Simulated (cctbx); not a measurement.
# A crystallographic session in cctbx: BaCd3

Library: cctbx 2025.11. The data are simulated by the first script.

## 1. Simulate the data

run.py:

```python
from cctbx import adptbx, crystal, miller, sgtbx, xray
from cctbx.array_family import flex
from iotbx.shelx import hklf
from scitbx import matrix
import scitbx.random

cs = crystal.symmetry(unit_cell=(6.716, 9.896, 6.839, 90, 90, 90), space_group_symbol='Hall: -P 2ac 2n')  # Pnma
atoms = [  # label, site, U (iso, or U11 U22 U33 U12 U13 U23 in A^2), occupancy
    ("Ba1", (0.4872, 0.25, 0.5352), (0.0045, 0.0037, 0.0029, 0.0000, 0.0004, 0.0000), 1),
    ("Cd1", (0.9896, 0.25, 0.4844), (0.0033, 0.0031, 0.0040, 0.0000, -0.0001, 0.0000), 1),
    ("Cd2", (0.2237, 0.4881, 0.2758), (0.0038, 0.0032, 0.0033, 0.0000, -0.0002, 0.0000), 1),
]
xs = xray.structure(crystal_symmetry=cs)
for label, site, u, occ in atoms:
    u = adptbx.u_cif_as_u_star(cs.unit_cell(), u) if isinstance(u, tuple) else u
    xs.add_scatterer(xray.scatterer(label, site=site, u=u, occupancy=occ))
xs.set_inelastic_form_factors(0.71073, "sasaki")
xs.show_summary()
p1 = xs.expand_to_p1()
ms = miller.build_set(p1, anomalous_flag=True, d_min=1.1)
flex.set_random_seed(362594)
scitbx.random.set_random_seed(362594)
ms = ms.select(flex.random_double(ms.size()) < 0.5)
i = ms.structure_factors_from_scatterers(p1, algorithm="direct").f_calc().as_intensity_array().data()
i = i * 40000 / flex.max(i)
sig = flex.sqrt(i + flex.pow2(0.03 * i) + 15 ** 2)
noise = scitbx.random.variate(scitbx.random.normal_distribution())(i.size())
data = ms.array(data=i + sig * noise, sigmas=sig).set_observation_type_xray_intensity()
with open("data.hkl", "w") as f:
    data.export_as_shelx_hklf(f)
print("reflections written:", data.size(), " <I/sigma> = %.1f" % flex.mean(data.data() / data.sigmas()))
for h, a, b in list(data.sort("data"))[:12]:
    print("%4d%4d%4d %9.1f %7.1f" % (h + (a, b)))
```

```console
$ python run.py
```

```text
Number of scatterers: 3
At special positions: 2
Unit cell: (6.716, 9.896, 6.839, 90, 90, 90)
Space group: P n m a (No. 62)
reflections written: 704  <I/sigma> = 11.8
  -2   2   0   42884.4  1216.6
  -2  -2   0   40172.5  1216.6
   2  -2   0   38746.6  1216.6
   0   2  -2   38058.1  1165.8
   0  -2  -2   37776.1  1165.8
   0   2   2   36528.6  1165.8
   2   0   2   34067.6   999.0
   2   4   2   24491.2   730.5
  -2  -4  -2   23420.6   730.5
  -2  -4   2   23245.5   730.5
   4   0   0   22033.2   681.4
  -2  -6   0   21629.5   664.0
```

It took 0.23 s on 1 thread of Arm Neoverse V2, with other jobs on the host, peak memory 0.07 GiB.

## 2. Refinement (right model)

run.py:

```python
import math
from cctbx import adptbx, crystal, maptbx, sgtbx, xray
from cctbx.array_family import flex
from cctbx.xray import observations
from iotbx.shelx import hklf
from scitbx.lstbx import normal_eqns_solving
from smtbx import absolute_structure, utils
from smtbx.refinement import constraints, least_squares

cs = crystal.symmetry(unit_cell=(6.716, 9.896, 6.839, 90, 90, 90), space_group_symbol='Hall: -P 2ac 2n')  # Pnma
atoms = [  # label, site, U (iso, or U11 U22 U33 U12 U13 U23 in A^2), occupancy
    ("Ba1", (0.4862, 0.25, 0.536), 0.0200, 1),
    ("Cd1", (0.9834, 0.25, 0.4824), 0.0200, 1),
    ("Cd2", (0.2211, 0.4888, 0.2781), 0.0200, 1),
]
xs = xray.structure(crystal_symmetry=cs)
for label, site, u, occ in atoms:
    u = adptbx.u_cif_as_u_star(cs.unit_cell(), u) if isinstance(u, tuple) else u
    xs.add_scatterer(xray.scatterer(label, site=site, u=u, occupancy=occ))
xs.set_inelastic_form_factors(0.71073, "sasaki")
raw = hklf.reader(file_name="data.hkl").as_miller_arrays(crystal_symmetry=cs, anomalous=True)[0]
merged = raw.eliminate_sys_absent().merge_equivalents()
fo2 = merged.array().set_observation_type_xray_intensity()
print("Rint %.3f, %d unique reflections to %.2f A" % (merged.r_int(), fo2.size(), fo2.d_min()))
for sc in xs.scatterers():
    sc.flags.set_grad_site(True)
    sc.flags.set_grad_u_aniso(sc.flags.use_u_aniso())
    sc.flags.set_grad_u_iso(sc.flags.use_u_iso())
obs = fo2.as_xray_observations()
extra = {}
rep = constraints.reparametrisation(xs, [], utils.connectivity_table(xs), **extra)
ls = least_squares.crystallographic_ls(obs, rep, weighting_scheme=least_squares.mainstream_shelx_weighting(a=0, b=0))
print("cycle     R1     wR2    GooF  max shift (A)")
for cycle in range(8):
    ls.build_up()
    r1, wr2, goof = ls.r1_factor(cutoff_factor=2)[0], ls.wR2(), ls.goof()
    old = xs.sites_cart()
    normal_eqns_solving.levenberg_marquardt_iterations(ls, n_max_iterations=3, tau=1e-06, step_threshold=1e-7)
    big = flex.max((xs.sites_cart() - old).norms())
    print("%4d %7.4f %7.4f %7.3f %9.5f" % (cycle + 1, r1, wr2, goof, big))
    ls.build_up(objective_only=True)
    if abs(ls.wR2() - wr2) < 5e-5 and big < 5e-4:
        break
ls.build_up()
print("final R1 %.4f wR2 %.4f GooF %.3f  parameters %d  data/parameter %.1f" % (ls.r1_factor(cutoff_factor=2)[0], ls.wR2(), ls.goof(), ls.n_parameters, fo2.size() / ls.n_parameters))
cov = ls.covariance_matrix_and_annotations()
su = dict(zip(cov.annotations, (math.sqrt(max(v, 0)) for v in cov.matrix.matrix_packed_u_diagonal())))
a2 = cs.unit_cell().reciprocal_parameters()[0] ** -2
print("atom        x        y        z      Ueq    occ   su(xyz)  su(Uiso or U11)")
for sc in xs.scatterers():
    s = max(su.get(sc.label + k, 0) for k in (".x", ".y", ".z"))
    npd = "" if sc.is_positive_definite_u(cs.unit_cell()) else "  NPD"
    print("%-5s %8.5f %8.5f %8.5f %8.4f %6.3f %8.5f %7.4f%s" % ((sc.label,) + sc.site + (sc.u_iso_or_equiv(cs.unit_cell()), sc.occupancy, s, su.get(sc.label + ".uiso", su.get(sc.label + ".u11", 0) * a2), npd)))
fo = fo2.f_sq_as_f()
fc = fo.structure_factors_from_scatterers(xs, algorithm="direct").f_calc()
diff = fo.f_obs_minus_f_calc(1 / math.sqrt(ls.scale_factor()), fc).average_bijvoet_mates()
m = diff.fft_map(symmetry_flags=maptbx.use_space_group_symmetry, resolution_factor=0.25).apply_volume_scaling()
print("difference map: max %.2f min %.2f rms %.2f" % (m.statistics().max(), m.statistics().min(), m.statistics().sigma()))
peaks = m.peak_search(parameters=maptbx.peak_search_parameters(min_distance_sym_equiv=0.6, max_clusters=6)).all()
near = xs.closest_distances(peaks.sites(), distance_cutoff=4)
sps = cs.special_position_settings(min_distance_sym_equiv=0.5)
for k, (x, h) in enumerate(zip(peaks.sites(), peaks.heights())):
    ss = sps.site_symmetry(x)
    print("Q%-3d %7.4f %7.4f %7.4f %4d %7.2f  %.2f A from %s" % ((k + 1,) + tuple(t % 1 for t in ss.exact_site()) + (ss.multiplicity(), h, near.smallest_distances[k], xs.scatterers()[near.i_seqs[k]].label)))
```

```console
$ python run.py
```

```text
Rint 0.028, 186 unique reflections to 1.10 A
cycle     R1     wR2    GooF  max shift (A)
   1  0.0944  0.2268   6.423   0.04290
   2  0.0142  0.0341   0.965   0.00000
final R1 0.0142 wR2 0.0341 GooF 0.965  parameters 10  data/parameter 18.6
atom        x        y        z      Ueq    occ   su(xyz)  su(Uiso or U11)
Ba1    0.48731  0.25000  0.53516   0.0036  1.000  0.00012  0.0003
Cd1    0.98945  0.25000  0.48442   0.0038  1.000  0.00015  0.0004
Cd2    0.22376  0.48812  0.27569   0.0037  1.000  0.00008  0.0003
difference map: max 0.56 min -0.69 rms 0.19
Q1    0.0537  0.5718  0.5060    8    0.59  1.79 A from Cd1
Q2    0.1183  0.0438  0.2703    8    0.55  0.78 A from Cd2
Q3    0.0923  0.0722  0.9755    8    0.49  1.90 A from Ba1
Q4    0.1086  0.2500  0.1157    4    0.45  1.31 A from Ba1
Q5    0.0676  0.7500  0.8621    4    0.44  1.24 A from Ba1
Q6    0.2462  0.2500  0.3149    4    0.43  2.08 A from Cd1
```

Time: 0.35 s.

## 3. Simulate the data

run.py, as its changes from the last script of this kind:

```diff
@@ -20 +20 @@
-ms = miller.build_set(p1, anomalous_flag=True, d_min=1.1)
+ms = miller.build_set(p1, anomalous_flag=True, d_min=0.84)
```

```console
$ python run.py
```

```text
Number of scatterers: 3
At special positions: 2
Unit cell: (6.716, 9.896, 6.839, 90, 90, 90)
Space group: P n m a (No. 62)
reflections written: 1628  <I/sigma> = 11.8
   2  -2   0   40495.3  1216.6
   0  -2   2   39932.2  1165.8
   2   2   0   39395.3  1216.6
  -2  -2   0   39221.0  1216.6
   0   2  -2   39091.8  1165.8
   0   4   0   38484.9  1171.2
   2   0   2   32827.8   999.0
   2   0  -2   30879.8   999.0
  -2  -4  -2   24022.4   730.5
   2  -4   2   23957.5   730.5
  -2   4   2   23339.5   730.5
   2   4   2   22832.0   730.5
```

Time: 0.22 s.

## 4. Refinement (right model)

run.py, as its changes from the last script of this kind:

```diff
@@ -12,3 +12,3 @@
-    ("Ba1", (0.4862, 0.25, 0.536), 0.0200, 1),
-    ("Cd1", (0.9834, 0.25, 0.4824), 0.0200, 1),
-    ("Cd2", (0.2211, 0.4888, 0.2781), 0.0200, 1),
+    ("Ba1", (0.4866, 0.25, 0.5326), 0.0200, 1),
+    ("Cd1", (0.9905, 0.25, 0.4869), 0.0200, 1),
+    ("Cd2", (0.2214, 0.4846, 0.276), 0.0200, 1),
@@ -20,0 +21 @@
+xs.convert_to_anisotropic()
```

```console
$ python run.py
```

```text
Rint 0.031, 411 unique reflections to 0.84 A
cycle     R1     wR2    GooF  max shift (A)
   1  0.1428  0.3066   8.952   0.03775
   2  0.0146  0.0324   0.946   0.00000
final R1 0.0146 wR2 0.0324 GooF 0.946  parameters 21  data/parameter 19.6
atom        x        y        z      Ueq    occ   su(xyz)  su(Uiso or U11)
Ba1    0.48709  0.25000  0.53521   0.0034  1.000  0.00006  0.0002
Cd1    0.98957  0.25000  0.48430   0.0033  1.000  0.00009  0.0003
Cd2    0.22367  0.48809  0.27586   0.0033  1.000  0.00005  0.0002
difference map: max 1.05 min -1.16 rms 0.30
Q1    0.2440  0.1064  0.7809    8    1.06  1.19 A from Cd2
Q2    0.1060  0.2500  0.4225    4    1.00  0.89 A from Cd1
Q3    0.1437  0.2500  0.5137    4    0.98  1.05 A from Cd1
Q4    0.1568  0.0881  0.2091    8    0.96  0.99 A from Cd2
Q5    0.1828  0.1053  0.6089    8    0.95  1.74 A from Cd2
Q6    0.1266  0.1844  0.1893    8    0.95  1.91 A from Ba1
```

Time: 0.33 s.

## 5. Simulate the data

run.py, as its changes from the last script of this kind:

```diff
@@ -20 +20 @@
-ms = miller.build_set(p1, anomalous_flag=True, d_min=0.84)
+ms = miller.build_set(p1, anomalous_flag=True, d_min=0.6)
```

```console
$ python run.py
```

```text
Number of scatterers: 3
At special positions: 2
Unit cell: (6.716, 9.896, 6.839, 90, 90, 90)
Space group: P n m a (No. 62)
reflections written: 4369  <I/sigma> = 11.1
   0   2   2   40419.3  1211.1
   0  -2   2   40267.0  1211.1
   0   4   0   39982.2  1216.6
   2   0  -2   35216.2  1037.7
  -2   0  -2   33981.6  1037.7
   2  -4   2   25230.9   758.6
  -2   4  -2   25071.4   758.6
   2   4   2   24622.6   758.6
  -2  -4  -2   24479.9   758.6
   4   0   0   23753.3   707.6
   2   4  -2   23734.1   758.6
   2  -6   0   23176.3   689.5
```

Time: 0.23 s.

## 6. Refinement (right model)

run.py, as its changes from the last script of this kind:

```diff
@@ -12,3 +12,3 @@
-    ("Ba1", (0.4866, 0.25, 0.5326), 0.0200, 1),
-    ("Cd1", (0.9905, 0.25, 0.4869), 0.0200, 1),
-    ("Cd2", (0.2214, 0.4846, 0.276), 0.0200, 1),
+    ("Ba1", (0.4859, 0.25, 0.5359), 0.0200, 1),
+    ("Cd1", (0.9936, 0.25, 0.4806), 0.0200, 1),
+    ("Cd2", (0.2236, 0.487, 0.2735), 0.0200, 1),
```

```console
$ python run.py
```

```text
Rint 0.033, 1121 unique reflections to 0.60 A
cycle     R1     wR2    GooF  max shift (A)
   1  0.2271  0.4490  12.259   0.03764
   2  0.0178  0.0352   0.961   0.00000
final R1 0.0178 wR2 0.0352 GooF 0.961  parameters 21  data/parameter 53.4
atom        x        y        z      Ueq    occ   su(xyz)  su(Uiso or U11)
Ba1    0.48724  0.25000  0.53517   0.0038  1.000  0.00004  0.0001
Cd1    0.98950  0.25000  0.48435   0.0035  1.000  0.00005  0.0001
Cd2    0.22372  0.48813  0.27581   0.0035  1.000  0.00003  0.0001
difference map: max 2.46 min -2.37 rms 0.50
Q1    0.1770  0.2500  0.4358    4    2.55  1.30 A from Cd1
Q2    0.0711  0.2500  0.0003    4    2.07  0.61 A from Ba1
Q3    0.2358  0.7500  0.4875    4    2.04  1.53 A from Cd1
Q4    0.1629  0.7500  0.6484    4    2.03  1.37 A from Cd1
Q5    0.0348  0.1476  0.0023    8    1.92  1.09 A from Ba1
Q6    0.1866  0.6908  0.2951    8    1.87  2.00 A from Cd1
```

Run time: 0.36 s on 1 thread of Arm Neoverse V2, with other jobs on the host, peak memory 0.09 GiB.

[Logs are printed without paths, hosts, clocks, repeated set-up lines and the standing remarks that a program may print on its own settings, such as how far it seeks lower states.]
